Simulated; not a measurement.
# Simulated STM of Pd(100)-c(2x2)-Au surface alloy, part 2 of 3

What would an STM show on Pd(100)-c(2x2)-Au surface alloy at several biases?

Plane-wave DFT, PBE, built-in PAW (the session's first sound run).

So far, work function, upper face (eV): step 2 (relaxing the slab) 5.32.

### Step 3. Band densities for the images

This step: plane-wave DFT, PBE, built-in PAW; Tersoff-Hamann images.

In the Tersoff-Hamann model the current follows the density of the states between the Fermi level and the bias, at the tip's place. That density is a faint tail, so the mesh is dense, empty bands are added and converged tightly, and narrow windows give the spectrum.

The input, input.yaml:

```yaml
crystal:
  lattice:
    - [3.89, 0.0, 0.0]
    - [0.0, 3.89, 0.0]
    - [0.0, 0.0, 23.135]
  atoms:
    - { symbol: Pd, position: [0.0, 0.5, 0.3674086881] }
    - { symbol: Pd, position: [0.5, 0.0, 0.3674086881] }
    - { symbol: Pd, position: [0.0, 0.0, 0.4514804409] }
    - { symbol: Pd, position: [0.5, 0.5, 0.4514804409] }
    - { symbol: Pd, position: [0.0, 0.5, 0.5384823808] }
    - { symbol: Pd, position: [0.5, 0.0, 0.5384823808] }
    - { symbol: Pd, position: [0.0, 0.0, 0.6254673772] }
    - { symbol: Au, position: [0.5, 0.5, 0.6299710384] }
kpoints:
  mp_grid: { grid: [16, 16, 1] }
hamiltonian:
  xc: pbe
scf:
  occupations: { method: fermi_dirac, width: 0.05 }
  convergence: { dr2_threshold: 1.0e-09 }
  n_extra_bands: 18
efield:
  axis: 3
  dipole_correction: true
  ramp_position: 0.97
  ramp_width: 0.06
output:
  band_densities:
    - { e_range: [-0.3, 0] }
    - { e_range: [-1.0, 0] }
    - { e_range: [-2.0, 0] }
    - { e_range: [0, 0.3] }
    - { e_range: [0, 1.0] }
    - { e_range: [0, 2.0] }
    - { e_range: [-2.0, -1.8] }
    - { e_range: [-1.8, -1.6] }
    - { e_range: [-1.6, -1.4] }
    - { e_range: [-1.4, -1.2] }
    - { e_range: [-1.2, -1.0] }
    - { e_range: [-1.0, -0.8] }
    - { e_range: [-0.8, -0.6] }
    - { e_range: [-0.6, -0.4] }
    - { e_range: [-0.4, -0.2] }
    - { e_range: [-0.2, 0.0] }
    - { e_range: [0.0, 0.2] }
    - { e_range: [0.2, 0.4] }
    - { e_range: [0.4, 0.6] }
    - { e_range: [0.6, 0.8] }
    - { e_range: [0.8, 1.0] }
    - { e_range: [1.0, 1.2] }
    - { e_range: [1.2, 1.4] }
    - { e_range: [1.4, 1.6] }
    - { e_range: [1.6, 1.8] }
    - { e_range: [1.8, 2.0] }
  band_residual_tolerance: 0.0001
  dos: { projected: true, e_range: [-5, 4] }
  write_potential: true
  write_density: true
  volumetric_format: npy
```

The run is started by

```
$ dft run input.yaml --threads 4 --pin off --max-ram 6144MiB --backend cpu --events-out ev --progress --plain --runs-dir out
```

Numbers of over 12 decimals in the logs are rounded to 6 here.

The log of the run:

```text
[...]
Crystal: 8 atoms, lattice volume = 350.081 Å³
Basis set: ecut = 420 eV, 6893 PW (Γ)
Bands: 91, of which v1, the nominal top of the filled ones, is band 73 counted from 1 (72 counted from 0)
Symmetry: 8 space group operations
[...]
k-points: 45 of 256
[...]
SCF iter   1: F=—  HF=-61957.006239 eV  |F-HF|=—  |Δ(HF+E_count)|=         —  Δρ=1.15e-2  dr2=4.11e0  ethr=1.77e-3  p=0.011 e·Å  D=5.92e-3 V/Å  ΔV_dip=-0.14 eV  dr2_dipole=1.14e0  V_vac-E_F(+/−)=4.78/4.92 eV  ⟨swp⟩=8.4  Hψ=18659  notcnv=0  defer=196
[...]
SCF iter  15: F=-61956.902882 eV  HF=-61956.902882 eV  |F-HF|=1.16e-9  |Δ(HF+E_count)|=   1.82e-8  Δρ=1.96e-7  dr2=2.36e-10  ethr=1.00e-12  p=-0.017 e·Å  D=-8.79e-3 V/Å  ΔV_dip=0.20 eV  dr2_dipole=9.09e-12  V_vac-E_F(+/−)=5.30/5.10 eV  ⟨swp⟩=20.8  Hψ=19817  notcnv=0
SCF 1 converged in 15 iterations: F = -61956.902882 eV  dr2 = 2.36e-10
[...]
SCF converged after 15 iterations
Free energy (F): -61956.902882 eV
[...]
Internal energy: -61956.765238 eV  (E = F + TS)
E sigma→0 (E₀):  -61956.834060 eV
Entropy (-TS):   -0.137644 eV (-17.205 meV/atom)
Fermi energy:    3.390298 eV
Dipole field:    D = -0.008797 V/Å  (p = -0.017020 e·Å, saw-weighted, corrected)
Work function:   Φ+ = 5.3043 eV   Φ− = 5.1008 eV
[...]
--- Band table (eV; the first three rows and the last of 45) ---
  k-point 0: bands = [... 69 lower, 3.4660, 3.4660, 3.7695, 3.8050, 3.8424, 4.0341, 4.2990, 5.8119, ... 14 higher]
  k-point 1: bands = [... 69 lower, 3.3961, 3.4618, 3.6855, 3.7327, 3.7815, 3.9656, 4.4265, 5.9647, ... 14 higher]
  k-point 2: bands = [... 69 lower, 3.3424, 3.3956, 3.4457, 3.5804, 3.6320, 3.8040, 4.7498, 6.3501, ... 14 higher]
  k-point 44: bands = [... 69 lower, 3.1405, 3.2358, 3.2802, 5.0257, 5.0257, 5.0574, 5.1315, 5.7059, ... 14 higher]
--- Band densities, each state counted as filled ---
  window                                       electrons  max residual (eV)  cut levels
  e_range: [-0.3, 0]                            5.906250             5.0e-6           0
  e_range: [-1, 0]                             18.312500             5.0e-6           0
  e_range: [-2, 0]                             35.000000             5.0e-6           0
  e_range: [0, 0.3]                             3.000000             4.6e-5           0
  e_range: [0, 1]                               4.632812             4.7e-5           0
  e_range: [0, 2]                               7.101562             4.7e-5           0
  e_range: [-2, -1.8]                           2.632812             1.2e-6           0
  e_range: [-1.8, -1.6]                         3.242188             1.1e-6           0
  e_range: [-1.6, -1.4]                         3.757812             1.1e-6           0
  e_range: [-1.4, -1.2]                         2.867188             1.1e-6           0
  e_range: [-1.2, -1]                           4.187500             1.4e-6           0
  e_range: [-1, -0.8]                           3.671875             2.3e-6           0
  e_range: [-0.8, -0.6]                         3.914062             3.0e-6           0
  e_range: [-0.6, -0.4]                         3.523438             3.0e-6           0
  e_range: [-0.4, -0.2]                         3.406250             3.1e-6           0
  e_range: [-0.2, 0]                            3.796875             5.0e-6           0
  e_range: [0, 0.2]                             2.593750             4.6e-5           0
  e_range: [0.2, 0.4]                           0.867188             4.7e-5           0
  e_range: [0.4, 0.6]                           0.359375             4.2e-5           0
  e_range: [0.6, 0.8]                           0.492188             1.9e-5           0
  e_range: [0.8, 1]                             0.320312             2.2e-5           0
  e_range: [1, 1.2]                             0.375000             3.1e-5           0
  e_range: [1.2, 1.4]                           0.750000             2.9e-5           0
  e_range: [1.4, 1.6]                           0.125000             6.9e-6           0
  e_range: [1.6, 1.8]                           0.593750             2.9e-5           0
  e_range: [1.8, 2]                             0.625000             3.0e-5           0
```

Run time: 53 s. Hardware: 4 threads of Arm Neoverse V2, shared host; peak memory 1.9 GiB; 3.5 min of CPU time.

This step gave:

- energy at zero smearing: -61956.8341 eV
- work function, upper face: 5.304 eV
- work function, lower face: 5.101 eV
- dipole along the normal: -0.01702 e·Å
- decay constant at -0.3 V: 1.235 Å⁻¹
- decay constant at -1 V: 1.300 Å⁻¹
- decay constant at -2 V: 1.337 Å⁻¹
- decay constant at +0.3 V: 1.209 Å⁻¹
- decay constant at +1 V: 1.184 Å⁻¹
- decay constant at +2 V: 1.066 Å⁻¹
- step between the vacuum levels: 0.2035 eV

Tip height over the top atom over a1 and a2. Constant current at the density 4.943e-07 e/Å^3, sample bias +0.3 V.

Ten even steps from '_' (4.993 Å) to '@' (5.014 Å):
```
@@@@@@@@%%##**++==--::..________..::--==++**##%%@@@@@@
@@@@@@@@%%##**++==--::..________..::--==++**##%%@@@@@@
@@@@@@%%####**++==--::..________..::--==++**####%%@@@@
%%%%%%####**++==--::::..________..::::--==++**####%%%%
########**++++==--::....________....::--==++++**######
********++++==--::::....________....::::--==++++******
++++++++====----::......________......::----====++++++
========----::::::....____________....::::::----======
--------::::::......________________......::::::------
::::::::::........____________________........::::::::
................________________________..............
______________________________________________________
______________________________________________________
______________________________________________________
______________________________________________________
................________________________..............
::::::::::........____________________........::::::::
--------::::::......________________......::::::------
========----::::::....____________....::::::----======
++++++++====----::......________......::----====++++++
********++++==--::::....________....::::--==++++******
########**++++==--::....________....::--==++++**######
%%%%%%####**++==--::::..________..::::--==++**####%%%%
@@@@@@%%####**++==--::..________..::--==++**####%%@@@@
@@@@@@@@%%##**++==--::..________..::--==++**##%%@@@@@@
@@@@@@@@%%##**++==--::..________..::--==++**##%%@@@@@@
@@@@@@@@%%##**++==--::..________..::--==++**##%%@@@@@@
```
Columns: a1 from 0 to 0.963; rows upwards: a2 from 0 to 0.963.

Tip height over the top atom over a1 and a2. Constant current at the density 7.441e-04 e/Å^3, sample bias +2 V.

Ten even steps from '_' (2.94 Å) to '@' (3.07 Å):
```
****++++++==----::....____________....::----==++++++**
**++++++====----::......________......::----====++++++
++++++++====----::::................::::----====++++++
++++========------::::::::::::::::::::------========++
==========------------------------------------========
----------------========================--------------
--------------====++++++++++++++++++++====------------
::::::::----====++++****************++++====----::::::
......::::--==++++****############****++++==--::::....
........::--==++****##%%%%%%%%%%%%##****++==--::......
____....::--==++**##%%%%@@@@@@@@%%%%##**++==--::....__
______..::--==++**##%%@@@@@@@@@@@@%%##**++==--::..____
______..::--==++**##%%@@@@@@@@@@@@%%##**++==--::..____
______..::--==++**##%%@@@@@@@@@@@@%%##**++==--::..____
______..::--==++**##%%@@@@@@@@@@@@%%##**++==--::..____
____....::--==++**##%%%%@@@@@@@@%%%%##**++==--::....__
........::--==++****##%%%%%%%%%%%%##****++==--::......
......::::--==++++****############****++++==--::::....
::::::::----====++++****************++++====----::::::
--------------====++++++++++++++++++++====------------
----------------========================--------------
==========------------------------------------========
++++========------::::::::::::::::::::------========++
++++++++====----::::................::::----====++++++
**++++++====----::......________......::----====++++++
****++++++==----::....____________....::----==++++++**
******++++==----::....____________....::----==++++****
```
Columns: a1 from 0 to 0.963; rows upwards: a2 from 0 to 0.963.

Tip height over the top atom over a1 and a2. Constant current at the density 4.191e-07 e/Å^3, sample bias -0.3 V.

Values in Å, 12 rows by 16 columns, each cell a mean:
```
5.010 5.009 5.007 5.004 5.001 4.997 4.993 4.992 4.991 4.992 4.995 4.998 5.002 5.006 5.008 5.010
5.007 5.007 5.005 5.003 5.000 4.998 4.995 4.994 4.994 4.995 4.996 4.999 5.001 5.004 5.006 5.007
5.003 5.003 5.002 5.001 5.000 4.999 4.998 4.998 4.998 4.998 4.999 4.999 5.000 5.001 5.002 5.003
4.997 4.998 4.998 4.999 5.000 5.000 5.001 5.002 5.002 5.001 5.001 5.000 5.000 4.999 4.998 4.997
4.993 4.993 4.995 4.997 5.000 5.002 5.003 5.004 5.005 5.004 5.003 5.001 4.999 4.996 4.994 4.993
4.991 4.991 4.993 4.997 4.999 5.002 5.004 5.006 5.006 5.005 5.004 5.001 4.998 4.995 4.993 4.991
4.991 4.992 4.994 4.997 4.999 5.002 5.004 5.005 5.006 5.005 5.003 5.001 4.998 4.995 4.993 4.992
4.995 4.995 4.996 4.998 5.000 5.001 5.003 5.004 5.004 5.003 5.002 5.001 4.999 4.997 4.996 4.995
5.000 5.000 5.000 5.000 5.000 5.000 5.000 5.000 5.000 5.000 5.000 5.000 5.000 5.000 5.000 5.000
5.005 5.005 5.004 5.002 5.000 4.998 4.997 4.996 4.996 4.996 4.997 4.999 5.001 5.003 5.004 5.005
5.009 5.008 5.006 5.004 5.001 4.997 4.994 4.993 4.992 4.993 4.995 4.998 5.002 5.005 5.007 5.009
5.011 5.010 5.008 5.004 5.001 4.997 4.993 4.991 4.991 4.992 4.995 4.998 5.002 5.006 5.009 5.010
```
Columns: a1 from 0 to 0.963; rows upwards: a2 from 0 to 0.963.

Tip height over the top atom over a1 and a2. Constant current at the density 1.708e-06 e/Å^3, sample bias -2 V.

Values in Å, 12 rows by 16 columns, each cell a mean:
```
4.976 4.977 4.979 4.982 4.985 4.987 4.990 4.991 4.991 4.990 4.989 4.986 4.983 4.980 4.978 4.977
4.979 4.980 4.982 4.986 4.990 4.994 4.998 4.999 5.000 4.999 4.996 4.993 4.989 4.984 4.981 4.979
4.982 4.983 4.987 4.993 4.999 5.004 5.009 5.012 5.013 5.011 5.007 5.002 4.996 4.990 4.985 4.982
4.985 4.987 4.992 5.000 5.008 5.015 5.021 5.025 5.025 5.024 5.019 5.012 5.005 4.997 4.990 4.986
4.988 4.991 4.997 5.006 5.015 5.024 5.030 5.034 5.035 5.033 5.028 5.020 5.011 5.002 4.994 4.989
4.989 4.992 4.999 5.008 5.018 5.027 5.035 5.039 5.040 5.038 5.032 5.024 5.014 5.004 4.996 4.990
4.988 4.992 4.998 5.008 5.017 5.026 5.033 5.038 5.039 5.036 5.030 5.023 5.013 5.003 4.995 4.990
4.987 4.989 4.995 5.004 5.012 5.020 5.027 5.031 5.032 5.030 5.024 5.017 5.009 5.000 4.993 4.988
4.983 4.986 4.990 4.997 5.004 5.010 5.016 5.019 5.020 5.018 5.014 5.008 5.001 4.994 4.988 4.985
4.980 4.982 4.985 4.990 4.995 5.000 5.004 5.006 5.007 5.005 5.002 4.998 4.993 4.987 4.983 4.981
4.977 4.978 4.981 4.984 4.987 4.990 4.993 4.995 4.995 4.994 4.992 4.989 4.986 4.982 4.980 4.978
4.976 4.977 4.979 4.981 4.983 4.986 4.988 4.989 4.989 4.989 4.987 4.985 4.982 4.980 4.978 4.976
```
Columns: a1 from 0 to 0.963; rows upwards: a2 from 0 to 0.963.

Density over a1 and a2. Constant height 5 Å over the top atom, sample bias +2 V.

Ten even steps from '0' (1.04 × 1e-5 e/Å³) to '9' (1.06 × 1e-5 e/Å³):
```
888766543210000001234566788
887766543211000011234566778
777765543321111112334556777
766665554333222233345556666
666555554443333334445555566
555555555555544555555555555
444455555555555555555555444
333344555667777776655544333
222334556677888877665543322
111234556788888888765543211
001133557788999988775533110
000123557889999998875532100
000123457889999998875432100
000123457889999998875432100
000123557889999998875532100
001133557788999988775533110
111234556788888888765543211
222334556677888877665543322
333344555667777776655544333
444455555555555555555555444
555555555555544555555555555
666555554443333334445555566
766665554333222233345556666
777765543321111112334556777
887766543211000011234566778
888766543210000001234566788
888776543210000001234567788
```
Columns: a1 from 0 to 0.963; rows upwards: a2 from 0 to 0.963.

The local density of states 4 A over the top atom by energy, zero at the Fermi level; values in e/(Å³ eV):

```
energy (eV)  mean over the cell  over Au (atom 8)  over Pd (atom 7)
      -1.90              4.6e-6            5.2e-6            3.8e-6
      -1.70              7.0e-6            1.0e-5            3.8e-6
      -1.50              6.6e-6            9.6e-6            4.0e-6
      -1.30              6.5e-6            1.1e-5            3.4e-6
      -1.10              1.5e-5            2.0e-5            1.2e-5
      -0.90              2.3e-5            2.8e-5            2.3e-5
      -0.70              1.5e-5            2.1e-5            1.3e-5
      -0.50              1.5e-5            1.5e-5            1.8e-5
      -0.30              1.3e-5            1.2e-5            1.6e-5
      -0.10              1.9e-5            2.0e-5            1.9e-5
       0.10              2.8e-5            2.8e-5            2.9e-5
       0.30              2.0e-5            2.3e-5            1.9e-5
       0.50              1.3e-5            1.5e-5            1.2e-5
       0.70              2.5e-5            2.6e-5            2.6e-5
       0.90              1.8e-5            1.9e-5            1.7e-5
       1.10              6.1e-5            6.3e-5            6.2e-5
       1.30              6.5e-5            7.6e-5            6.0e-5
       1.50              5.4e-5            5.6e-5            5.3e-5
       1.70              8.6e-5            8.5e-5            9.2e-5
       1.90              8.5e-5            8.7e-5            9.0e-5
```

States from -2 to 0 eV. The planar mean of the window's density by height over the top atom:

```
height over the top atom (Å)  planar mean of the window's density (e/Å³)
                        1.50                                      0.0187
                        1.75                                     0.00977
                        2.00                                     0.00503
                        2.25                                     0.00260
                        2.50                                     0.00134
                        2.75                                      6.9e-4
                        3.00                                      3.6e-4
                        3.25                                      1.8e-4
                        3.50                                      9.5e-5
                        3.75                                      4.9e-5
                        4.00                                      2.5e-5
                        4.25                                      1.3e-5
                        4.50                                      6.5e-6
                        4.75                                      3.3e-6
                        5.00                                      1.7e-6
                        5.25                                      8.8e-7
                        5.50                                      4.5e-7
                        5.75                                      2.3e-7
                        6.00                                      1.2e-7
                        6.25                                      6.2e-8
                        6.50                                      3.2e-8
                        6.75                                      1.7e-8
                        7.00                                      8.7e-9
```

Projected DOS per atom over height of the atomic layer and energy from the Fermi level. Layers: Pd2 Pd2 Pd2 PdAu from below.

Ten even steps from '0' (0.01 states/eV) to '9' (2.88 states/eV), each cell a mean:
```
0000
0000
0000
0000
0000
0000
0000
0000
0000
5652
7875
9677
8579
9558
7456
9886
5575
3546
5748
5857
2788
0345
```
Columns: height of the atomic layer (Å) from 8.5 to 14.5; rows upwards: energy from the Fermi level (eV) from -4.97 to 3.92.

Band density in the ca plane at fractional y = 0.500, with atoms of Pd and Au within 0.2 Å of it.

Ten steps, logarithmic in the rise over the least value, from '0' (0.00 Å⁻³) to '9' (0.69 Å⁻³), each cell a mean:
```
01257888510001479985200000000000000000000000
01235665311211256763100100000000000000000000
00122332135653123321012221000000000000000000
00001100268986200000145432100000000000000000
00000000369996300000245542100000000000000000
00000000369996300000245542100000000000000000
00011111257775111110134431000000000000000000
00124553113431135542011110000000000000000000
01246887410101478874100000000000000000000000
01257898520001489985200000000000000000000000
```
Columns run along c (16.0 Å, from fractional 0.28 to 0.97 of the cell), rows up along a (3.9 Å). Atoms in or near the plane, at fractional coordinates: Pd at (0.37, 0.00), Pd at (0.45, 0.50), Pd at (0.54, 0.00), Au at (0.63, 0.50).

Band density in the ca plane at fractional y = 0.500, with atoms of Pd and Au within 0.2 Å of it.

Ten steps, logarithmic in the rise over the least value, from '0' (0.0 Å⁻³) to '9' (1.6 Å⁻³), each cell a mean:
```
01368998620001589985200000000000000000000000
01246776311221367763111111000000000000000000
00123443235653134431134432100000000000000000
00011111368985211100356653210000000000000000
00001001479997410001467654210000000000000000
00011111378986310001366654210000000000000000
00112221246764212211245543100000000000000000
01234664213432246642112221100000000000000000
01357897520111479974211111000000000000000000
01368999630002589985210000000000000000000000
```
Columns run along c (16.0 Å, from fractional 0.28 to 0.97 of the cell), rows up along a (3.9 Å). Atoms in or near the plane, at fractional coordinates: Pd at (0.37, 0.00), Pd at (0.45, 0.50), Pd at (0.54, 0.00), Au at (0.63, 0.50).

Band density in the ca plane at fractional y = 0.500, with atoms of Pd and Au within 0.2 Å of it.

Ten steps, logarithmic in the rise over the least value, from '0' (0.0 Å⁻³) to '9' (3.1 Å⁻³), each cell a mean:
```
01358998631012589985211111000000000000000000
01246776422222367763112221100000000000000000
00123443235653234431134442100000000000000000
00112211357875311111367654210000000000000000
00011111479987410001467764210000000000000000
00011111368986310001467764210000000000000000
00122322246764222211256653210000000000000000
01235664323432245542123322100000000000000000
01257897521112478874211111000000000000000000
01368999631012589986211110000000000000000000
```
Columns run along c (16.0 Å, from fractional 0.28 to 0.97 of the cell), rows up along a (3.9 Å). Atoms in or near the plane, at fractional coordinates: Pd at (0.37, 0.00), Pd at (0.45, 0.50), Pd at (0.54, 0.00), Au at (0.63, 0.50).

By hand: a state at energy E under a flat barrier decays with κ = 0.512 √(barrier in eV) Å⁻¹. For the window at +0.3 V the mean barrier is 5.30 − (+0.15) = 5.15 eV, so κ = 1.16 Å⁻¹ for states at the zone centre; the fit gives 1.21 Å⁻¹. It is larger, as for states with momentum along the surface, which decay faster.

Over the biases and setpoints the corrugation runs from 0.011 to 0.21 Å.

(Part 2 of 3 ends here.)

[Logs are printed without paths, hosts, clocks, repeated set-up lines and the standing remarks that a program may print on its own settings, such as how far it seeks lower states.]

[Hosts, paths, dates, database ids (printed as entryN), source tags and the programs' standing remarks are cut or masked in the printed files.]
